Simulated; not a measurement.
# antimonene bilayer, AB: dipole of the cell against applied field, fitted and tested on a withheld row

System: antimonene bilayer, AB, 4 Sb in the cell. Cell as run: a = 4.193, b = 4.193, c = 23.487 Å, angles 90.0, 90.0, 120.0°, 4 atoms. From the study “Antimonene bilayer (AB) in a perpendicular field”.

Method: plane-wave DFT, PBE-D3(BJ), built-in PAW (set soft_1); response to a field along the normal, atoms held; PAW set soft_1. The program's warnings: xc potential rough in thin density. Semilocal functionals give gaps that are too small, and excitons are not included. The field series itself is without spin-orbit coupling.

Computed values, one withheld:

```csv
applied field (V/Å),dipole of the cell (e·Å)
-0.25,-0.1744
-0.03,-0.0209
0,0.0000
0.03,0.0209
0.15,0.1046
0.25,?
```

Q: Choose a law, fit it, and give the withheld dipole of the cell (applied field = 0.25 V/Å).

**Law.** In a weak field the induced dipole is proportional to the field, so the points should lie on a straight line whose intercept is the permanent dipole. In symbols, p = c0 + c1 F, with dipole of the cell in e·Å.

**Fit.** Least squares on 5 rows: the means are -0.02 for F and -0.01396 for the value; the sums about the means are Sxx = 0.0848 and Sxy = 0.059148. So c1 = Sxy/Sxx = 0.6975 and c0 = -0.01396 − c1 × (-0.02) = -1.0000e-5.

```csv
applied field (V/Å),computed,fit,computed − fit
-0.25,-0.1744,-0.17439,-0.00001
-0.03,-0.0209,-0.02093,0.00004
0,0.0000,-0.00001,0.00001
0.03,0.0209,0.02091,-0.00002
0.15,0.1046,0.10461,-0.00002
```

The slope, 0.698 e Å²/V, is the response of the cell; times 14.40 eV Å it is a polarisability volume α of 10 Å³. Over the cell's area of 15.22 Å², 4πα/A = 8.29 Å, which in a slab model is d (1 − 1/ε).

**Prediction.** At applied field = 0.25 V/Å the law predicts 0.17436 e·Å. The computed value is 0.1744 e·Å, within one unit of its last digit of the prediction. The row lies beyond the fitted rows, so this is an extrapolation. The miss is of the size of the rounding of the printed values.

Wall times in the study that this comes from, which may hold more runs than are used here (PBE-D3(BJ), Sb, 4 atoms, k-mesh 12×12×1, cutoff 420 eV), all on 4 threads of Arm Neoverse V1, shared host:

| run | runs | wall time |
| --- | --- | --- |
| SCF, bands and DOS | 2 | 21 to 22 s each |
| SCF and bands | 4 | 14 to 15 s each |

[Logs are printed without paths, hosts, clocks, repeated set-up lines and the standing remarks that a program may print on its own settings, such as how far it seeks lower states.]

[Hosts, paths, dates, database ids (printed as entryN), source tags and the programs' standing remarks are cut or masked in the printed files.]

[Maps of the electrostatic potential energy from the program leave out the sawtooth potential of an applied field or a dipole correction, so their vacuum need not be flat; planar profiles and work functions include it.]
